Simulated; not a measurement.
Entries from a set of simulations; values are calculated unless marked as measured.

### Cu in Al(100), 2x2: scattering by a point defect

The cell holds 48 atoms: 47 Al and 1 Cu. Cell: a = 5.725 Å, b = 5.725 Å, c = 24.288 Å, α = 90.0°, β = 90.0°, γ = 90.0°. It derives from Al. Regions: lead, 24 atoms (24 Al); scattering region, 24 atoms (23 Al and 1 Cu). The structure is stacked along c, and the current runs across the ab planes.

```yaml
method: plane-wave DFT, PBE, PAW files; relaxation with the lead's layers held; PAW set soft_1 (and 2 further levels or steps)
program: unnamed code
settings_of_one_run: cutoff 420 eV, 4×4×1 k-mesh, Fermi-Dirac occupations, smearing width 0.1 eV, face Al(100), defect Cu, site substitutional, lateral cell 2x2, PAW set soft 1
cost: 3 runs, 7 min in all on 4 threads of Intel Xeon Platinum 8488C (Sapphire Rapids), shared host (the runs of this entry)
notes: The program’s warnings: symmetry narrowed by constraints.
share_of_channels_that_pass_rigid: 0.877
area_resistance_rigid: 0.0950 fΩ m²
resistivity_per_at_from_the_area_resistance_times_3_over_4_rigid: 1.41 µΩ cm
share_of_channels_that_pass_relaxed: 0.904
area_resistance_relaxed: 0.0725 fΩ m²
resistivity_per_at_from_the_area_resistance_times_3_over_4_relaxed: 1.07 µΩ cm
```

The plane of defects adds 0.073 fΩ m². Scaled to one atomic per cent that is 1.4 µΩ cm as it stands and 1.1 with the factor 3/4 for isotropic scattering on a spherical Fermi surface. These are rough estimates of the dilute value, not bounds. One Cu in each 2x2 cell reflects 9.6 % of the lead's channels.

[Logs are printed without paths, hosts, clocks, repeated set-up lines and the standing remarks that a program may print on its own settings, such as how far it seeks lower states.]

[Hosts, paths, dates, database ids (printed as entryN), source tags and the programs' standing remarks are cut or masked in the printed files.]
